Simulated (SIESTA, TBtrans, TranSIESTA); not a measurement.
# Transport through two Mo(100) faces with their outer planes 2.6 Å apart, first of a series, part 3 of 3

How does the conductance change along a series of junctions, the first being two Mo(100) faces with their outer planes 2.6 Å apart? The current runs along the third cell vector; the first and last atoms are layers of the leads.

SIESTA 5.4.2, TranSIESTA 5.4.2 and TBtrans 5.4.2; PBE, numerical atomic orbitals (SZP), PseudoDojo norm-conserving files converted to PSML; Green functions with half-infinite leads (the session's first sound run).

So far, conductance (G₀): step 4 (transmission at zero bias, case gap 2.6 Å) 0.573; step 6 (another cell, case gap 3.1 Å) 0.405; step 8 (another cell, case gap 3.6 Å) 0.316. Also open channels of the lead: 1.69 in steps 4, 6 and 8.

**10. T(E) at 0 V, case gap 4.1 Å**

This step: PBE, numerical atomic orbitals (SZP), PseudoDojo norm-conserving files converted to PSML; open system by non-equilibrium Green functions (TBtrans 5.4.2).

Input file TBT.fdf:

```
TS.Voltage 0 eV
%block TBT.k
  16 0 0 0.0
  0 16 0 0.0
  0 0 1 0.0
%endblock TBT.k
%block TBT.Contour.line
  from -1.02 eV to 1.02 eV
  delta 0.04 eV
  method mid-rule
%endblock TBT.Contour.line
TBT.T.Bulk true
TBT.DOS.Gf true
TBT.T.Eig 0
TBT.Elecs.Eta 0.0001 eV
%include DEV.fdf
```

Run with:

```
> OMP_NUM_THREADS=1 mpirun -n 4 tbtrans TBT.fdf > s3.tbt0.out
```

Log:

```text
[set-up: chosen lines alone; mixer, timer, moment and ruler lines and repeats of a warning are left out throughout]
                           *  WELCOME TO TBtrans  *
reinit: Reading from file TBT.fdf
reinit: System Label: DEV
tbt: Number of transport k-points = 130
tbt: Electronic temperature (reference)             =  300.0000 K
tbt: No applied bias
tbt:           >> Electrodes <<
tbt: >> Left
tbt:   Chemical shift                               =    0.000000 eV
tbt:   Electronic temperature                       =  300.000000 K
[...]
Overlap          :  S(46,5103)|@R=2 = -0.528E-11
 Right principal cell is extending out with 64 elements:
    Atom 1 connects with atom 4
    Orbital 7 connects with orbital 46
    Hamiltonian value: |H(7,7690)|@R=-2 =  0.431E-06 eV
    Overlap          :  S(7,7690)|@R=-2 = -0.528E-11
Region (4): [A]-device
  [ 5 -- 8 ]
  [ 1 -- 4 ]
  [ 5 -- 7 ]
  [ 9 -- 12 ]
  [ 6 -- 8 ]
Region (3): [TRI] device region
tbt: [memory] sum of electrode and sparse: 3.816 MB
tbt: Estimated file size of DEV.TBT.nc: 4.029 MB
[...]
Currents (ensure entire Fermi function window):
Left -> Right, V [V] / I [A]:  0.00000     V /  0.00000     A
Left -> Right, V [V] / P [W]:  0.00000     V /  0.00000     W
```

Elapsed: 39 s, on 4 MPI ranks of Intel Xeon at 2.70GHz, shared host; peak memory 0.19 GiB.

One spin. Transmission against energy, zero at the Fermi level:

energy (eV), transmission and a bar from the least value:
```
   -1.000      0.117 
   -0.960      0.127 #
   -0.880      0.154 #####
   -0.840      0.183 ########
   -0.800      0.190 #########
   -0.720      0.170 #######
   -0.680      0.186 #########
   -0.640      0.172 #######
   -0.600      0.195 ##########
   -0.560      0.173 #######
   -0.520      0.175 #######
   -0.440      0.256 #################
   -0.400      0.232 ##############
   -0.360      0.225 ##############
   -0.280      0.219 #############
   -0.240      0.230 ##############
   -0.200      0.231 ##############
   -0.120      0.226 ##############
   -0.080      0.223 #############
   -0.040      0.229 ##############
    0.000      0.262 ##################
    0.040      0.271 ###################
    0.080      0.245 ################
    0.120      0.241 ################
    0.200      0.209 ############
    0.240      0.217 ############
    0.280      0.245 ################
    0.360      0.241 ################
    0.400      0.266 ###################
    0.440      0.301 #######################
    0.520      0.323 ##########################
    0.560      0.313 #########################
    0.600      0.339 ############################
    0.640      0.322 ##########################
    0.680      0.309 ########################
    0.720      0.304 #######################
    0.800      0.297 #######################
    0.840      0.311 ########################
    0.880      0.321 ##########################
    0.960      0.340 ############################
    1.000      0.356 ##############################
```

The conductance is 0.251 G0, 0.44 times that of the case gap 2.6 Å. Per area that is a resistance of 0.00513 Ω µm², or 4.37 fΩ m² once the contact resistance of the lead's 1.695 channels (thermal mean) is taken off.

**11. Self-consistent junction, 0 V, case gap 4.6 Å**

This step: PBE, numerical atomic orbitals (SZP), PseudoDojo norm-conserving files converted to PSML; open system by non-equilibrium Green functions (TranSIESTA 5.4.2).

Changed here: gap 4.6 Å.

Input file DEV.fdf:

```
SystemLabel DEV
NumberOfAtoms 12
NumberOfSpecies 1
%block ChemicalSpeciesLabel
  1 42 Mo
%endblock ChemicalSpeciesLabel
LatticeConstant 1.0 Ang
%block LatticeVectors
  3.160000 0.000000 0.000000
  0.000000 3.160000 0.000000
  0.000000 0.000000 21.980000
%endblock LatticeVectors
AtomicCoordinatesFormat Ang
%block AtomicCoordinatesAndAtomicSpecies
  0.000000 0.000000 0.790000 1
  1.580000 1.580000 2.370000 1
  0.000000 0.000000 3.950000 1
  1.580000 1.580000 5.530000 1
  0.000000 0.000000 7.110000 1
  1.580000 1.580000 8.690000 1
  0.000000 0.000000 13.290000 1
  1.580000 1.580000 14.870000 1
  0.000000 0.000000 16.450000 1
  1.580000 1.580000 18.030000 1
  0.000000 0.000000 19.610000 1
  1.580000 1.580000 21.190000 1
%endblock AtomicCoordinatesAndAtomicSpecies
XC.Functional GGA
XC.Authors PBE
PAO.BasisSize SZP
PAO.EnergyShift 0.01 Ry
PAO.SplitNorm 0.15
Mesh.Cutoff 300 Ry
ElectronicTemperature 300 K
Spin non-polarized
MaxSCFIterations 200
SCF.MustConverge true
SCF.DM.Tolerance 0.002
SCF.H.Tolerance 0.03 eV
TS.SCF.DM.Tolerance 0.0001
TS.SCF.H.Tolerance 2.205e-04 Ry
SCF.Mixer.Method Pulay
SCF.Mixer.Weight 0.05
SCF.Mixer.History 10
WriteMullikenPop 1
%block kgrid.MonkhorstPack
  8 0 0 0.0
  0 8 0 0.0
  0 0 3 0.0
%endblock kgrid.MonkhorstPack
%block TS.Elecs
  Left
  Right
%endblock TS.Elecs
%block TS.Elec.Left
  HS ELEC.TSHS
  DM-init bulk
  chemical-potential Left
  semi-inf-direction -A3
  electrode-position 1
  bulk true
  Eta 0.0001 eV
  Out-of-core true
  tbt.Out-of-core false
%endblock TS.Elec.Left
%block TS.Elec.Right
  HS ELEC.TSHS
  DM-init bulk
  chemical-potential Right
  semi-inf-direction +A3
  electrode-position end -1
  bulk true
  Eta 0.0001 eV
  Out-of-core true
  tbt.Out-of-core false
%endblock TS.Elec.Right
%block TS.ChemPots
  Left
  Right
%endblock TS.ChemPots
%block TS.ChemPot.Left
  mu V/2
  contour.eq
    begin
      C-Left
      T-Left
    end
%endblock TS.ChemPot.Left
%block TS.Contour.C-Left
  part circle
  from -80.0 eV + V/2 to -10 kT + V/2
  points 40
  method g-legendre
%endblock TS.Contour.C-Left
%block TS.Contour.T-Left
  part tail
  from prev to inf
  points 10
  method g-fermi
%endblock TS.Contour.T-Left
%block TS.ChemPot.Right
  mu -V/2
  contour.eq
    begin
      C-Right
      T-Right
    end
%endblock TS.ChemPot.Right
%block TS.Contour.C-Right
  part circle
  from -80.0 eV - V/2 to -10 kT - V/2
  points 40
  method g-legendre
%endblock TS.Contour.C-Right
%block TS.Contour.T-Right
  part tail
  from prev to inf
  points 10
  method g-fermi
%endblock TS.Contour.T-Right
TS.Elecs.Neglect.Principal true
TS.Contours.Eq.Pole 2.5 eV
%block TS.Contours.nEq
  neq
%endblock TS.Contours.nEq
%block TS.Contour.nEq.neq
  part line
  from -|V|/2 - 5 kT to |V|/2 + 5 kT
  delta 0.02 eV
  method mid-rule
%endblock TS.Contour.nEq.neq
Diag.ParallelOverK true
SaveElectrostaticPotential true
DM.UseSaveDM true
SolutionMethod transiesta
TS.Voltage 0 eV
TS.SCF.dQ.Converge false
TS.Contours.nEq.Eta 0.005 eV
```

Run with:

```
> OMP_NUM_THREADS=1 mpirun -n 4 siesta DEV.fdf > s4.scf0.out
```

Log:

```text
[...]
initatomlists: Number of atoms, orbitals, and projectors:     12   156   216
siesta: k-grid: Number of k-points = 110
ts: Voltage                                         =    0.0000 Volts
Attempting to read DM, EDM from TSDE file... Failed...
Attempting to read DM from file... Failed...
InitMesh: MESH = 36 x 36 x 240 = 311040
[...]
iscf     Eharris(eV)        E_KS(eV)     FreeEng(eV)     dDmax    Ef(eV) dHmax(eV)
[...]
ts-scf:   16   -29592.386296   -29592.310488   -29592.310488  0.000337 -3.629016  0.331929
[...]
ts-scf:   18   -29591.735751   -29591.746532   -29591.746532  0.000057 -3.629016  0.010227
ts-q:    55.022    54.921     1.029    54.921     1.030  0.191E-02
ts-scf:   19   -29591.778621   -29591.762538   -29591.762538  0.000035 -3.629016  0.002063
[...]
SCF Convergence by DM+H criterion
max |DM_out - DM_in|         :     0.0000348596
max |H_out - H_in|      (eV) :     0.0020631544
     Q(TS) - Q(dev)          :     0.0019107636
SCF cycle converged after 19 iterations
Total charge                  [Q]  :    168.00191
Excess charge                [dQ]  :  1.91076E-03
siesta:         Total =  -22932.536797
siesta:         Fermi =      -3.629016
Job completed
```

Run time: 83 s. Hardware: 4 MPI ranks; peak memory 0.9 GiB.

The open region is not held to a fixed charge; it ends 0.0019 electron over neutrality, which is small.

**12. Transmission at zero bias, case gap 4.6 Å**

This step: PBE, numerical atomic orbitals (SZP), PseudoDojo norm-conserving files converted to PSML; open system by non-equilibrium Green functions (TBtrans 5.4.2).

TBT.fdf is that of step 10.

Run with:

```
> OMP_NUM_THREADS=1 mpirun -n 4 tbtrans TBT.fdf > s4.tbt0.out
```

Log:

```text
[set-up: chosen lines alone; mixer, timer, moment and ruler lines and repeats of a warning are left out throughout]
                           *  WELCOME TO TBtrans  *
reinit: Reading from file TBT.fdf
reinit: System Label: DEV
tbt: Number of transport k-points = 130
tbt: Electronic temperature (reference)             =  300.0000 K
tbt: No applied bias
tbt:           >> Electrodes <<
tbt: >> Left
tbt:   Chemical shift                               =    0.000000 eV
tbt:   Electronic temperature                       =  300.000000 K
[...]
Overlap          :  S(46,5103)|@R=2 = -0.528E-11
 Right principal cell is extending out with 64 elements:
    Atom 1 connects with atom 4
    Orbital 7 connects with orbital 46
    Hamiltonian value: |H(7,7690)|@R=-2 =  0.431E-06 eV
    Overlap          :  S(7,7690)|@R=-2 = -0.528E-11
Region (4): [A]-device
  [ 5 -- 8 ]
  [ 1 -- 4 ]
  [ 5 -- 7 ]
  [ 9 -- 12 ]
  [ 6 -- 8 ]
Region (3): [TRI] device region
tbt: [memory] sum of electrode and sparse: 3.779 MB
tbt: Estimated file size of DEV.TBT.nc: 4.029 MB
[...]
Currents (ensure entire Fermi function window):
Left -> Right, V [V] / I [A]:  0.00000     V /  0.00000     A
Left -> Right, V [V] / P [W]:  0.00000     V /  0.00000     W
```

Run time: 38 s. Hardware: 4 MPI ranks; peak memory 0.22 GiB.

One spin. The transmission by energy, zero at the Fermi level:

```tsv
energy (eV)	transmission
-1.000	0.0465
-0.920	0.0601
-0.880	0.0775
-0.800	0.171
-0.720	0.136
-0.640	0.129
-0.600	0.142
-0.520	0.125
-0.440	0.153
-0.360	0.197
-0.320	0.204
-0.240	0.168
-0.160	0.197
-0.120	0.189
-0.040	0.178
0.000	0.221
0.040	0.220
0.120	0.191
0.160	0.173
0.240	0.185
0.280	0.202
0.320	0.172
0.360	0.204
0.440	0.255
0.520	0.283
0.600	0.272
0.640	0.331
0.720	0.271
0.800	0.281
0.880	0.317
0.920	0.349
1.000	0.333
```

The conductance is 0.203 G0, 0.35 times that of the case gap 2.6 Å. Per area that is a resistance of 0.00635 Ω µm², or 5.58 fΩ m² once the contact resistance of the lead's 1.695 channels (thermal mean) is taken off.

**13. The junction at zero bias, case gap 5.2 Å**

This step: PBE, numerical atomic orbitals (SZP), PseudoDojo norm-conserving files converted to PSML; open system by non-equilibrium Green functions (TranSIESTA 5.4.2).

Changed here: gap 5.2 Å.

Changes to DEV.fdf since step 11:

```diff
@@ -10,3 +10,3 @@
   0.000000 3.160000 0.000000
-  0.000000 0.000000 21.980000
+  0.000000 0.000000 22.580000
 %endblock LatticeVectors
@@ -20,8 +20,8 @@
   1.580000 1.580000 8.690000 1
-  0.000000 0.000000 13.290000 1
-  1.580000 1.580000 14.870000 1
-  0.000000 0.000000 16.450000 1
-  1.580000 1.580000 18.030000 1
-  0.000000 0.000000 19.610000 1
-  1.580000 1.580000 21.190000 1
+  0.000000 0.000000 13.890000 1
+  1.580000 1.580000 15.470000 1
+  0.000000 0.000000 17.050000 1
+  1.580000 1.580000 18.630000 1
+  0.000000 0.000000 20.210000 1
+  1.580000 1.580000 21.790000 1
 %endblock AtomicCoordinatesAndAtomicSpecies
@@ -48,3 +48,3 @@
   0 8 0 0.0
-  0 0 3 0.0
+  0 0 2 0.0
 %endblock kgrid.MonkhorstPack
```

Run with:

```
> OMP_NUM_THREADS=1 mpirun -n 4 siesta DEV.fdf > s5.scf0.out
```

Log:

```text
[...]
initatomlists: Number of atoms, orbitals, and projectors:     12   156   216
siesta: k-grid: Number of k-points = 77
ts: Voltage                                         =    0.0000 Volts
Attempting to read DM, EDM from TSDE file... Failed...
Attempting to read DM from file... Failed...
InitMesh: MESH = 36 x 36 x 240 = 311040
[...]
iscf     Eharris(eV)        E_KS(eV)     FreeEng(eV)     dDmax    Ef(eV) dHmax(eV)
[...]
ts-scf:   17   -29591.185720   -29591.612423   -29591.612423  0.001203 -3.634930  0.003420
[...]
ts-scf:   19   -29591.637993   -29591.632734   -29591.632734  0.000061 -3.634930  0.004480
ts-q:    55.015    54.921     1.033    54.921     1.033  0.162E-02
ts-scf:   20   -29591.627697   -29591.630231   -29591.630231  0.000021 -3.634930  0.000521
[...]
SCF Convergence by DM+H criterion
max |DM_out - DM_in|         :     0.0000205284
max |H_out - H_in|      (eV) :     0.0005209561
     Q(TS) - Q(dev)          :     0.0016228127
SCF cycle converged after 20 iterations
Total charge                  [Q]  :    168.00162
Excess charge                [dQ]  :  1.62281E-03
siesta:         Total =  -22932.404490
siesta:         Fermi =      -3.634930
Job completed
```

Elapsed: 84 s, on 4 MPI ranks; peak memory 0.88 GiB.

The open region is not held to a fixed charge; it ends 0.0016 electron over neutrality, which is small.

**14. Transmission at zero bias, case gap 5.2 Å**

This step: PBE, numerical atomic orbitals (SZP), PseudoDojo norm-conserving files converted to PSML; open system by non-equilibrium Green functions (TBtrans 5.4.2).

TBT.fdf is that of step 12.

Run with:

```
> OMP_NUM_THREADS=1 mpirun -n 4 tbtrans TBT.fdf > s5.tbt0.out
```

Log:

```text
[set-up: chosen lines alone; mixer, timer, moment and ruler lines and repeats of a warning are left out throughout]
                           *  WELCOME TO TBtrans  *
reinit: Reading from file TBT.fdf
reinit: System Label: DEV
tbt: Number of transport k-points = 130
tbt: Electronic temperature (reference)             =  300.0000 K
tbt: No applied bias
tbt:           >> Electrodes <<
tbt: >> Left
tbt:   Chemical shift                               =    0.000000 eV
tbt:   Electronic temperature                       =  300.000000 K
[...]
Overlap          :  S(46,5103)|@R=2 = -0.528E-11
 Right principal cell is extending out with 64 elements:
    Atom 1 connects with atom 4
    Orbital 7 connects with orbital 46
    Hamiltonian value: |H(7,7690)|@R=-2 =  0.431E-06 eV
    Overlap          :  S(7,7690)|@R=-2 = -0.528E-11
Region (4): [A]-device
  [ 5 -- 8 ]
  [ 1 -- 4 ]
  [ 5 -- 6 ]
  [ 9 -- 12 ]
  [ 7 -- 8 ]
Region (3): [TRI] device region
tbt: [memory] sum of electrode and sparse: 3.743 MB
tbt: Estimated file size of DEV.TBT.nc: 4.029 MB
[...]
Currents (ensure entire Fermi function window):
Left -> Right, V [V] / I [A]:  0.00000     V /  0.00000     A
Left -> Right, V [V] / P [W]:  0.00000     V /  0.00000     W
```

It took 37 s on 4 MPI ranks; peak memory 0.2 GiB.

One spin. Table of transmission by energy, zero at the Fermi level:

```tsv
energy (eV)	transmission
-1.000	0.0129
-0.960	0.0138
-0.880	0.0235
-0.840	0.0648
-0.800	0.0601
-0.720	0.0971
-0.680	0.0862
-0.640	0.0917
-0.560	0.0951
-0.520	0.100
-0.440	0.113
-0.400	0.0949
-0.360	0.125
-0.280	0.112
-0.240	0.121
-0.200	0.128
-0.120	0.155
-0.080	0.146
-0.040	0.149
0.000	0.150
0.040	0.152
0.080	0.154
0.120	0.172
0.200	0.161
0.240	0.175
0.280	0.198
0.360	0.184
0.400	0.164
0.440	0.205
0.520	0.241
0.560	0.255
0.640	0.290
0.680	0.263
0.720	0.267
0.800	0.282
0.840	0.273
0.880	0.324
0.960	0.409
1.000	0.390
```

The conductance is 0.151 G0, 0.26 times that of the case gap 2.6 Å. Per area that is a resistance of 0.00854 Ω µm², or 7.78 fΩ m² once the contact resistance of the lead's 1.695 channels (thermal mean) is taken off.

**15. The series together**

The series side by side:

```tsv
case	conductance (G₀)
gap 2.6 Å	0.5735
gap 3.1 Å	0.4047
gap 3.6 Å	0.3164
gap 4.1 Å	0.2511
gap 4.6 Å	0.2031
gap 5.2 Å	0.1509
```

The runs together. Transmission against energy, zero at the Fermi level:

```tsv
energy (eV)	gap 2.6 Å	gap 3.1 Å	gap 3.6 Å	gap 4.1 Å	gap 4.6 Å	gap 5.2 Å
-1.000	0.618	0.345	0.210	0.117	0.0465	0.0129
-0.920	0.587	0.325	0.215	0.130	0.0601	0.0157
-0.800	0.643	0.389	0.249	0.190	0.171	0.0601
-0.680	0.612	0.452	0.268	0.186	0.143	0.0862
-0.640	0.616	0.469	0.265	0.172	0.129	0.0917
-0.600	0.607	0.485	0.290	0.195	0.142	0.0989
-0.520	0.595	0.347	0.259	0.175	0.125	0.100
-0.440	0.652	0.457	0.309	0.256	0.153	0.113
-0.400	0.612	0.435	0.292	0.232	0.157	0.0949
-0.280	0.580	0.372	0.279	0.219	0.183	0.112
-0.200	0.543	0.338	0.277	0.231	0.177	0.128
-0.120	0.556	0.364	0.273	0.226	0.189	0.155
0.000	0.577	0.409	0.326	0.262	0.221	0.150
0.120	0.583	0.423	0.323	0.241	0.191	0.172
0.200	0.553	0.390	0.280	0.209	0.167	0.161
0.280	0.546	0.366	0.287	0.245	0.202	0.198
0.400	0.562	0.389	0.319	0.266	0.200	0.164
0.440	0.593	0.415	0.349	0.301	0.255	0.205
0.520	0.559	0.432	0.378	0.323	0.283	0.241
0.600	0.548	0.428	0.393	0.339	0.272	0.266
0.680	0.553	0.429	0.349	0.309	0.274	0.263
0.800	0.582	0.404	0.336	0.297	0.281	0.282
0.880	0.648	0.417	0.340	0.321	0.317	0.324
0.920	0.640	0.434	0.359	0.336	0.349	0.354
1.000	0.616	0.460	0.383	0.356	0.333	0.390
```

**16. Trend over the series**

This step: conductance over a series of junctions (SIESTA post-processed).

The members are gathered to read the trend.

Conductance against gap:

```tsv
gap (Å)	conductance (G0 = 2e²/h, a cell)
2.60	0.573
3.10	0.405
3.60	0.316
4.10	0.251
4.60	0.203
5.20	0.151
```

**17. Outcome**

* conductance, gap 2.6 Å: 0.573 G₀
* conductance, gap 5.2 Å: 0.151 G₀

In words: The conductance goes from 0.573 to 0.151 G0 as the gap goes from 2.6 to 5.2 Å, falling at every step. At the widest gap some transverse wave vectors still pass with T up to 1.00, so this is not plain tunnelling and no barrier height is read from it. In the case gap 2.6 Å the junction passes 34 % of what the lead's channels allow. The geometry stands as built, unrelaxed; at zero bias the first case bears forces up to 1.5 eV/Å on atoms away from the electrode layers. In the case gap 4.6 Å T(E) doesn't run one way near the Fermi level; it lies from 0.17 to 0.22 within 0.08 eV. The transverse mesh and the energy step were not refined, so the conductance is not shown to be converged. TranSIESTA warns that the electrodes have fewer than the 20 k-points along the current that it recommends. Of the session's 22 records, 8 are not shown: repeated electrode runs and relaxations, cycles of the same form as earlier ones, some side tests of settings, or summaries that rest on unsound runs.

[Logs are printed without paths, hosts, clocks, repeated set-up lines and the standing remarks that a program may print on its own settings, such as how far it seeks lower states.]

[Hosts, paths, dates, database ids (printed as entryN), source tags and the programs' standing remarks are cut or masked in the printed files.]

[The hand estimate by Mott's formula is printed only where it lies within 25 % of the full integral.]
